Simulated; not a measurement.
# H-GeGe-H chair monolayer in a perpendicular field, part 2 of 4

What dipole does a perpendicular field induce in the H-GeGe-H chair monolayer, and does the gap follow? A positive field points along +c.

Plane-wave DFT, PBE-D3(BJ), built-in PAW (the session's first sound run).

So far. Step 2 (Relaxation): The lattice constant a goes from 3.960 to 4.042 Å.

**3. Single point, field 0, start network**

A sawtooth potential applies the field, turning back in the middle of the vacuum. With the dipole correction the typed value is the field outside the slab. The induced dipole is small, so the SCF threshold is tight.

The cell differs from the one that the last finished run ended in (c 38.620 → 21.843 Å).

Input file input.yaml:

```yaml
crystal:
  lattice:
    - [4.0423259626, 0.0, 0.0]
    - [-2.0211629813, 3.500756974, 0.0]
    - [0.0, 0.0, 21.8427481066]
  atoms:
    - { symbol: H, position: [0.6666666667, 0.3333333333, 0.412036066] }
    - { symbol: Ge, position: [0.6666666667, 0.3333333333, 0.4830123456] }
    - { symbol: Ge, position: [0.3333333333, 0.6666666667, 0.5169876544] }
    - { symbol: H, position: [0.3333333333, 0.6666666667, 0.587963934] }
kpoints:
  mp_grid: { grid: [12, 12, 1] }
  band_path:
    path: [[0, 0, 0], [0.5, 0, 0], [0.33333333, 0.33333333, 0], [0, 0, 0]]
    npoints: 16
hamiltonian:
  xc: pbe
  dispersion: d3bj
scf:
  occupations: { method: fermi_dirac, width: 0.05 }
  convergence: { dr2_threshold: 1.0e-10 }
efield:
  axis: 3
  dipole_correction: true
  ramp_position: 0.97
  ramp_width: 0.06
  amplitude: 0
output:
  dos: { projected: true, e_range: [-6, 5] }
  bader: true
  write_potential: true
  write_density: true
  volumetric_format: npy
  elf: true
```

Started as:

```
dft run input.yaml --threads 2 --pin off --max-ram 3072MiB --backend cpu --events-out ev --progress --plain --runs-dir out
```

Numbers of over 12 decimals in the logs are rounded to 6 here.

Output:

```text
[...]
Crystal: 4 atoms, lattice volume = 309.101 Å³
Basis set: ecut = 420 eV, 6037 PW (Γ)
Bands: 19, of which v1, the nominal top of the filled ones, is band 15 counted from 1 (14 counted from 0)
Symmetry: 6 space group operations
k-points: 19 of 144 (time reversal used)
[...]
SCF iter   1: F=—  HF=-8621.644552 eV  |F-HF|=—  |Δ(HF+E_count)|=         —  Δρ=7.10e-4  dr2=4.39e-3  ethr=1.77e-3  p=0.000 e·Å  D=5.90e-15 V/Å  ΔV_dip=-0.00 eV  dr2_dipole=1.04e-9  V_vac-E_F(+/−)=4.61/4.61 eV  ⟨swp⟩=6.6  Hψ=1949  notcnv=0
efield: sawtooth ramp at fractional position 0.9700 (set: `efield.ramp_position`, or a place that a band, a saddle search or an elastic batch's reference lends), width 0.0600; the density the first Hamiltonian is built on has a dipole p = 0.000 e·Å; the dipole correction subtracts the counter field D = 5.90e-15 V/Å, which shifts the + side's vacuum level by -0.00 eV against the − side's; the planar-averaged density in the ramp window peaks in size at 2.6e-6 e/Å³
[...]
SCF iter   2: F=—  HF=-8621.643739 eV  |F-HF|=—  |Δ(HF+E_count)|=   8.13e-4  Δρ=4.22e-4  dr2=1.04e-3  ethr=1.46e-5  p=-0.000 e·Å  D=-1.16e-5 V/Å  ΔV_dip=0.00 eV  dr2_dipole=3.40e-9  V_vac-E_F(+/−)=4.45/4.45 eV  ⟨swp⟩=2.0  Hψ=851  notcnv=0
[...]
SCF iter   9: F=-8621.644932 eV  HF=-8621.644932 eV  |F-HF|=1.26e-10  |Δ(HF+E_count)|=  6.46e-10  Δρ=6.63e-8  dr2=9.98e-12  ethr=1.00e-12  p=-0.000 e·Å  D=-4.17e-8 V/Å  ΔV_dip=0.00 eV  dr2_dipole=3.09e-15  V_vac-E_F(+/−)=4.32/4.32 eV  ⟨swp⟩=3.8  Hψ=977  notcnv=0
SCF 1 converged in 9 iterations: F = -8621.644932 eV  dr2 = 9.98e-12
[...]
NSCF: frozen V_eff on 49 k-points
efield: sawtooth ramp at fractional position 0.9700 (kept from the solve that this one continues, or follows in the run), width 0.0600; the density the first Hamiltonian is built on has a dipole p = -0.000 e·Å; the dipole correction subtracts the counter field D = -4.17e-8 V/Å, which shifts the + side's vacuum level by +0.00 eV against the − side's; the planar-averaged density in the ramp window peaks in size at 3.6e-7 e/Å³
[...]
SCF converged after 9 iterations
Free energy (F): -8621.644932 eV
[...]
Internal energy: -8621.644932 eV  (E = F + TS)
E sigma→0 (E₀):  -8621.644932 eV
Entropy (-TS):   -0.000000 eV (-0.000 meV/atom)
Fermi energy:    -2.327123 eV
Dipole field:    D = -0.000000 V/Å  (p = -0.000000 e·Å, saw-weighted, corrected)
Work function:   Φ+ = 4.3173 eV   Φ− = 4.3173 eV
Levels:          The Fermi level and band energies are counted from a zero that moves with the ramp; work functions are not
[...]
--- Band table (eV; the first three rows and the last of 19) ---
  k-point 0: bands = [... 11 lower, -9.1434, -5.4051, -2.9036, -2.9036, -1.7914, 0.8742, 1.2471, 1.2471]
  k-point 1: bands = [... 11 lower, -9.1474, -5.4093, -3.7817, -3.0614, -0.9890, 0.9426, 1.0431, 1.5185]
  k-point 2: bands = [... 11 lower, -9.1887, -5.4350, -4.9162, -3.4235, -0.4560, 1.1114, 1.2512, 2.0548]
  k-point 18: bands = [... 11 lower, -11.3290, -6.1609, -5.9684, -5.9684, 1.4201, 1.6509, 1.6509, 3.9490]
--- Bader charges: 4 sites ---
  site symbol  charge [e]  shift [e]
     0      H     -0.3027     0.0052
     1     Ge      0.3027     0.0052
     2     Ge      0.3028     0.0052
     3      H     -0.3028     0.0052
  estimated error of the sums over rays = 1.8e-4 e
```

The job ended after 37 s (2 threads of AMD EPYC 7B13 (Zen 3), shared host; peak memory 0.56 GiB).

Numbers from this step:

```yaml
dipole_along_the_normal: -1.74e-7 e·Å
gap_along_the_path: 1.112 eV
smallest_direct_gap_along_the_path: 1.112 eV
ionisation_energy_upper_face: 4.894 eV
electron_affinity_upper_face: 3.782 eV
gap_the_smaller_of_path_and_mesh: 1.112 eV
```

Running mean over a fixed 2.8 Å (it still follows the layers) of the planar mean; the ramp of the sawtooth is left out. The electron's electrostatic potential energy less the Fermi level by z:

```csv
z (Å),electron's electrostatic potential energy less the Fermi level (eV)
2.91,4.32
3.35,4.32
3.79,4.32
4.22,4.32
4.66,4.32
5.10,4.32
5.53,4.32
5.97,4.32
6.41,4.31
6.84,4.29
7.28,4.20
7.72,3.89
8.15,3.56
8.59,2.88
9.03,1.47
9.47,-0.570
9.90,-2.69
10.34,-4.11
10.78,-4.69
11.07,-4.69
11.50,-4.11
11.94,-2.69
12.38,-0.570
12.81,1.47
13.25,2.88
13.69,3.56
14.12,3.89
14.56,4.20
15.00,4.29
15.44,4.31
15.87,4.32
16.31,4.32
16.75,4.32
17.18,4.32
17.62,4.32
18.06,4.32
18.49,4.32
18.93,4.32
```

The density of states has structure finer than the step of the table below, so its rows give means over 0.25 eV, whole bins alone (the curve runs from -6 to 2.52 eV). Peaks (eV: height): -4.180: 4.48, -3.900: 7.29, -3.630: 3.85, -3.380: 10.6, -3.080: 7.03, 1.880: 1.59.

Density of states against energy, zero at the Fermi level of the run, which the smearing sets inside the gap; means over each step:

energy (eV), density of states (states/eV a cell) and a bar:
```
    -4.50        0.0 
    -4.25        1.2 #######
    -4.00        3.6 #####################
    -3.75        1.3 ########
    -3.50        3.7 ######################
    -3.25        5.1 ##############################
    -3.00        2.2 #############
    -2.75        1.0 ######
    -2.50        1.0 ######
    -2.25        1.4 ########
    -2.00        1.2 #######
    -1.75        0.8 #####
    -1.50        0.7 ####
    -1.25        0.5 ###
    -1.00        0.4 ###
    -0.75        0.3 ##
    -0.50        0.0 
    -0.25        0.0 
     0.00        0.0 
     0.25        0.0 
     0.50        0.0 
     0.75        0.0 
     1.00        0.1 
     1.25        0.1 #
     1.50        0.7 ####
     1.75        1.3 ########
     2.00        1.3 ########
     2.25        0.9 #####
```

Projected DOS per atom over height of the atomic layer and energy from the Fermi level. Layers: H Ge Ge H from below.

Values in states/eV, 22 rows by 4 columns, each cell a mean:
```
0.01 0.35 0.35 0.01
0.01 0.64 0.64 0.01
0.00 0.42 0.42 0.00
0.00 0.04 0.04 0.00
0.00 0.02 0.02 0.00
0.00 0.00 0.00 0.00
0.00 0.00 0.00 0.00
0.00 0.00 0.00 0.00
0.00 0.15 0.15 0.00
0.00 0.24 0.24 0.00
0.00 0.34 0.34 0.00
0.00 0.53 0.53 0.00
0.01 0.63 0.63 0.01
0.04 0.47 0.47 0.04
0.61 0.94 0.94 0.61
0.66 1.20 1.20 0.66
0.23 0.93 0.93 0.23
0.16 0.47 0.47 0.16
0.00 0.00 0.00 0.00
0.00 0.00 0.00 0.00
0.00 0.00 0.00 0.00
0.00 0.00 0.00 0.00
```
Columns: height of the atomic layer (Å) from 9 to 12.8 (not evenly spaced); rows upwards: energy from the Fermi level (eV) from -5.96 to 2.5.

Electronic bands along the path, in eV, zero at the Fermi level of the run, which the smearing sets inside the gap:

```csv
point,band 12,band 13,band 14,band 15,band 16,band 17,band 18,band 19
Γ,-6.82,-3.08,-0.58,-0.58,0.54,3.20,3.57,3.57
halfway,-7.03,-3.52,-3.12,-1.49,1.72,3.71,3.88,4.94
M,-8.28,-4.21,-3.38,-2.10,1.39,3.20,4.12,6.05
halfway,-8.42,-4.08,-3.44,-3.04,3.03,3.38,4.30,4.73
K,-9.00,-3.83,-3.64,-3.64,3.75,3.98,3.98,6.28
halfway,-7.17,-3.64,-3.22,-2.16,3.18,3.22,3.87,4.75
Γ,-6.82,-3.08,-0.58,-0.58,0.54,3.20,3.57,3.57
```

The electronic bands as a text plot (rows in eV, shown from -8.6 to 3.6 only):

```
    3.3 |++++++++       ++++++++++++++          +++++++++++++++++
    2.8 |                         ++                  +++
    2.3 |                        +                       +
    1.8 |    +++++++++         ++                         +++
    1.3 |  ++         +++++++++                              ++
    0.8 | +                                                    +
    0.3 |+                                                      +
   -0.2 |
   -0.7 |******                                             *****
   -1.2 |  *   ****                                      *** **
   -1.7 |   *      ******                             ***   *
   -2.2 |    ***         ********                  ***    **
   -2.8 |       *                **             ***      *
   -3.3 |*****************************      *********************
   -3.8 |          ***               *****************
   -4.3 |             ***************
   -4.8 |
   -5.3 |
   -5.8 |
   -6.3 |
   -6.8 |***********                                  ***********
   -7.3 |           ****                         *****
   -7.8 |               **                     **
   -8.3 |                 ***********       ***
         Γ                   M           K                      Γ
```

Valence density in the ca plane at fractional y = 0.333, with atoms of H and Ge within 0.2 Å of it. It is the smooth field of the valence electrons, not physical close to the nuclei.

Values in units of 1e0 e/Å³, 6 rows by 16 columns, each cell a mean:
```
0.0 0.0 0.0 0.0 0.0 0.0 0.0 0.1 0.4 0.5 0.1 0.0 0.0 0.0 0.0 0.0
0.0 0.0 0.0 0.0 0.0 0.0 0.1 0.8 8.2 8.8 0.1 0.0 0.0 0.0 0.0 0.0
0.0 0.0 0.0 0.0 0.0 0.0 0.1 0.5 4.2 4.5 0.1 0.0 0.0 0.0 0.0 0.0
0.0 0.0 0.0 0.0 0.0 0.0 0.0 0.1 0.2 0.3 0.1 0.0 0.0 0.0 0.0 0.0
0.0 0.0 0.0 0.0 0.0 0.0 0.0 0.0 0.1 0.2 0.1 0.0 0.0 0.0 0.0 0.0
0.0 0.0 0.0 0.0 0.0 0.0 0.0 0.0 0.1 0.2 0.1 0.0 0.0 0.0 0.0 0.0
```
Columns run along c (16.0 Å, from fractional 0.08 to 0.81 of the cell), rows up along a (4.0 Å). Atoms in or near the plane, at fractional coordinates: H at (0.41, 0.67), Ge at (0.48, 0.67).

Electrostatic potential energy in the ca plane at fractional y = 0.333, with atoms of H and Ge within 0.2 Å of it. With pseudopotentials it is smooth inside the atoms' cores, unlike the true potential.

Ten even steps from '0' (-28 eV) to '9' (2 eV), each cell a mean:
```
99999999999999999999998766789999999999999999
99999999999999999999886201479999999999999999
99999999999999999996353000068999999999999999
99999999999999999994022000058999999999999999
99999999999999999997464000168999999999999999
99999999999999999999987312589999999999999999
99999999999999999999998777889999999999999999
99999999999999999999999988888999999999999999
99999999999999999999999988778999999999999999
99999999999999999999999988778999999999999999
99999999999999999999999988888999999999999999
```
Columns run along c (16.0 Å, from fractional 0.08 to 0.81 of the cell; values clipped at the 3rd and 97th percentile), rows up along a (4.0 Å). Atoms in or near the plane, at fractional coordinates: H at (0.41, 0.67), Ge at (0.48, 0.67).

ELF in the ca plane at fractional y = 0.333, with atoms of H and Ge within 0.2 Å of it. It is the smooth field of the valence electrons, not physical close to the nuclei.

Values in units of 1e-1, 6 rows by 16 columns, each cell a mean:
```
0.0 0.0 0.0 0.0 0.0 2.2 7.8 7.6 4.0 5.3 2.7 0.5 0.2 0.0 0.0 0.0
0.0 0.0 0.0 0.0 0.2 5.6 9.9 9.8 2.9 2.2 2.7 0.1 0.0 0.0 0.0 0.0
0.0 0.0 0.0 0.0 0.2 5.0 9.7 9.6 3.3 2.9 2.7 0.1 0.0 0.0 0.0 0.0
0.0 0.0 0.0 0.0 0.0 1.1 5.6 5.6 4.0 6.0 2.7 1.1 0.5 0.0 0.0 0.0
0.0 0.0 0.0 0.0 0.0 0.0 0.1 0.3 2.6 4.9 3.1 5.5 3.3 0.2 0.0 0.0
0.0 0.0 0.0 0.0 0.0 0.0 0.6 0.9 3.0 5.6 3.0 4.3 2.5 0.1 0.0 0.0
```
Columns run along c (16.0 Å, from fractional 0.08 to 0.81 of the cell), rows up along a (4.0 Å). Atoms in or near the plane, at fractional coordinates: H at (0.41, 0.67), Ge at (0.48, 0.67).

The gap is 1.11 eV, with the valence edge 4.89 eV and the conduction edge 3.78 eV under the upper vacuum level.

**4. Single point, field 0.1 V/Å**

input.yaml, as its differences from that of step 3:

```diff
@@ -24,8 +24,6 @@
   dipole_correction: true
-  ramp_position: 0.97
-  ramp_width: 0.06
-  amplitude: 0
+  ramp_position: 0.9089
+  ramp_width: 0.1822
+  amplitude: 0.1
 output:
-  dos: { projected: true, e_range: [-6, 5] }
-  bader: true
   write_potential: true
@@ -33,2 +31 @@
   volumetric_format: npy
-  elf: true
```

Output:

```text
[...]
Crystal: 4 atoms, lattice volume = 309.101 Å³
Basis set: ecut = 420 eV, 6037 PW (Γ)
Bands: 19, of which v1, the nominal top of the filled ones, is band 15 counted from 1 (14 counted from 0)
Symmetry: 6 space group operations
k-points: 19 of 144 (time reversal used)
[...]
--- Band table (eV; the first three rows and the last of 19) ---
  k-point 0: bands = [... 11 lower, -9.1440, -5.4056, -2.9041, -2.9041, -1.7921, 0.8308, 1.2466, 1.2466]
  k-point 1: bands = [... 11 lower, -9.1480, -5.4098, -3.7822, -3.0619, -0.9898, 0.8853, 1.0665, 1.5180]
  k-point 2: bands = [... 11 lower, -9.1893, -5.4356, -4.9166, -3.4240, -0.4570, 1.0585, 1.2792, 1.9512]
  k-point 18: bands = [... 11 lower, -11.3215, -6.1614, -5.9855, -5.9523, 1.4189, 1.6439, 1.6548, 3.9436]
[key lines of the parts left out:]
SCF converged after 11 iterations
Free energy (F): -8621.646427 eV
Fermi energy:    -2.327739 eV
Dipole field:    D = 0.017502 V/Å  (p = 0.029897 e·Å, saw-weighted, corrected)
```

Run time: 8.5 s. Hardware: 2 threads; peak memory 0.53 GiB; 17 s of CPU time.

The dipole is 0.0299 e·Å, and the gap 1.112 eV.

**5. Single point, field -0.1 V/Å**

input.yaml, as its differences from that of step 4:

```diff
@@ -26,3 +26,3 @@
   ramp_width: 0.1822
-  amplitude: 0.1
+  amplitude: -0.1
 output:
```

Output:

```text
[...]
Crystal: 4 atoms, lattice volume = 309.101 Å³
Basis set: ecut = 420 eV, 6037 PW (Γ)
Bands: 19, of which v1, the nominal top of the filled ones, is band 15 counted from 1 (14 counted from 0)
Symmetry: 6 space group operations
k-points: 19 of 144 (time reversal used)
[...]
--- Band table (eV; the first three rows and the last of 19) ---
  k-point 0: bands = [... 11 lower, -9.1440, -5.4056, -2.9041, -2.9041, -1.7921, 0.8308, 1.2466, 1.2466]
  k-point 1: bands = [... 11 lower, -9.1480, -5.4098, -3.7822, -3.0619, -0.9898, 0.8853, 1.0665, 1.5180]
  k-point 2: bands = [... 11 lower, -9.1893, -5.4356, -4.9166, -3.4240, -0.4570, 1.0585, 1.2792, 1.9512]
  k-point 18: bands = [... 11 lower, -11.3215, -6.1614, -5.9855, -5.9523, 1.4189, 1.6439, 1.6548, 3.9436]
[key lines of the parts left out:]
SCF converged after 11 iterations
Free energy (F): -8621.646427 eV
Fermi energy:    -2.327739 eV
Dipole field:    D = -0.017502 V/Å  (p = -0.029898 e·Å, saw-weighted, corrected)
```

Run time: 8.2 s. Hardware: 2 threads; peak memory 0.54 GiB.

The dipole is -0.0299 e·Å, and the gap 1.112 eV.

**6. Atoms held, field 0.2 V/Å**

input.yaml, as its differences from that of step 5:

```diff
@@ -26,3 +26,3 @@
   ramp_width: 0.1822
-  amplitude: -0.1
+  amplitude: 0.2
 output:
```

Output:

```text
[...]
Crystal: 4 atoms, lattice volume = 309.101 Å³
Basis set: ecut = 420 eV, 6037 PW (Γ)
Bands: 19, of which v1, the nominal top of the filled ones, is band 15 counted from 1 (14 counted from 0)
Symmetry: 6 space group operations
k-points: 19 of 144 (time reversal used)
[...]
--- Band table (eV; the first three rows and the last of 19) ---
  k-point 0: bands = [... 11 lower, -9.1459, -5.4071, -2.9056, -2.9056, -1.7942, 0.6965, 1.2451, 1.2451]
  k-point 1: bands = [... 11 lower, -9.1498, -5.4114, -3.7838, -3.0635, -0.9921, 0.7479, 1.0938, 1.4107]
  k-point 2: bands = [... 11 lower, -9.1911, -5.4374, -4.9178, -3.4256, -0.4599, 0.9335, 1.3217, 1.6669]
  k-point 18: bands = [... 11 lower, -11.3151, -6.1630, -6.0036, -5.9372, 1.4152, 1.6338, 1.6557, 3.9360]
[key lines of the parts left out:]
SCF converged after 11 iterations
Free energy (F): -8621.650912 eV
Fermi energy:    -2.329583 eV
Dipole field:    D = 0.035011 V/Å  (p = 0.059806 e·Å, saw-weighted, corrected)
```

Run time: 8.6 s. Hardware: 2 threads; peak memory 0.53 GiB.

The dipole is 0.0598 e·Å, and the gap 1.111 eV.

**7. Single point, field -0.2 V/Å**

input.yaml, as its differences from that of step 6:

```diff
@@ -26,3 +26,3 @@
   ramp_width: 0.1822
-  amplitude: 0.2
+  amplitude: -0.2
 output:
```

Output:

```text
[...]
Crystal: 4 atoms, lattice volume = 309.101 Å³
Basis set: ecut = 420 eV, 6037 PW (Γ)
Bands: 19, of which v1, the nominal top of the filled ones, is band 15 counted from 1 (14 counted from 0)
Symmetry: 6 space group operations
k-points: 19 of 144 (time reversal used)
[...]
--- Band table (eV; the first three rows and the last of 19) ---
  k-point 0: bands = [... 11 lower, -9.1459, -5.4071, -2.9056, -2.9056, -1.7942, 0.6965, 1.2451, 1.2451]
  k-point 1: bands = [... 11 lower, -9.1498, -5.4114, -3.7838, -3.0635, -0.9921, 0.7479, 1.0938, 1.4107]
  k-point 2: bands = [... 11 lower, -9.1911, -5.4374, -4.9178, -3.4256, -0.4599, 0.9335, 1.3217, 1.6669]
  k-point 18: bands = [... 11 lower, -11.3151, -6.1630, -6.0036, -5.9372, 1.4152, 1.6338, 1.6557, 3.9360]
[key lines of the parts left out:]
SCF converged after 11 iterations
Free energy (F): -8621.650912 eV
Fermi energy:    -2.329583 eV
Dipole field:    D = -0.035011 V/Å  (p = -0.059806 e·Å, saw-weighted, corrected)
```

The job ended after 9 s (2 threads; peak memory 0.55 GiB).

The dipole is -0.0598 e·Å, and the gap 1.111 eV.

**8. Single point, field 0.35 V/Å**

input.yaml, as its differences from that of step 7:

```diff
@@ -24,6 +24,8 @@
   dipole_correction: true
-  ramp_position: 0.9089
-  ramp_width: 0.1822
-  amplitude: -0.2
+  ramp_position: 0.8821
+  ramp_width: 0.2358
+  amplitude: 0.35
 output:
+  dos: { projected: true, e_range: [-6, 5] }
+  bader: true
   write_potential: true
@@ -31 +33,2 @@
   volumetric_format: npy
+  elf: true
```

Output:

```text
[...]
Crystal: 4 atoms, lattice volume = 309.101 Å³
Basis set: ecut = 420 eV, 6037 PW (Γ)
Bands: 19, of which v1, the nominal top of the filled ones, is band 15 counted from 1 (14 counted from 0)
Symmetry: 6 space group operations
k-points: 19 of 144 (time reversal used)
[...]
k-point 2: bands = [... 11 lower, -9.1961, -5.4424, -4.9211, -3.4299, -0.4685, 0.6230, 1.2646, 1.3865]
  k-point 18: bands = [... 11 lower, -11.3075, -6.1672, -6.0327, -5.9166, 1.4049, 1.6126, 1.6513, 3.9177]
--- Bader charges: 4 sites ---
  site symbol  charge [e]  shift [e]
     0      H     -0.3225     0.0052
     1     Ge      0.2980     0.0052
     2     Ge      0.3074     0.0052
     3      H     -0.2829     0.0053
  estimated error of the sums over rays = 4.2e-4 e
[key lines of the parts left out:]
SCF converged after 11 iterations
Free energy (F): -8621.663250 eV
Fermi energy:    -2.334721 eV
Dipole field:    D = 0.061303 V/Å  (p = 0.104717 e·Å, saw-weighted, corrected)
```

Wall time 38 s (2 threads); peak memory 0.56 GiB; 76 s of CPU time.

The dipole is 0.105 e·Å, and the gap 1.110 eV.

(Part 2 of 4 ends here.)

[Logs are printed without paths, hosts, clocks, repeated set-up lines and the standing remarks that a program may print on its own settings, such as how far it seeks lower states.]

[Hosts, paths, dates, database ids (printed as entryN), source tags and the programs' standing remarks are cut or masked in the printed files.]

[Maps of the electrostatic potential energy from the program leave out the sawtooth potential of an applied field or a dipole correction, so their vacuum need not be flat; planar profiles and work functions include it.]

[The density of states shown here was stored with 400 of the rows of the run's finer table, so its peaks can read low, often by over a quarter, or be missed, and its means over a window can be off by a tenth or more.]
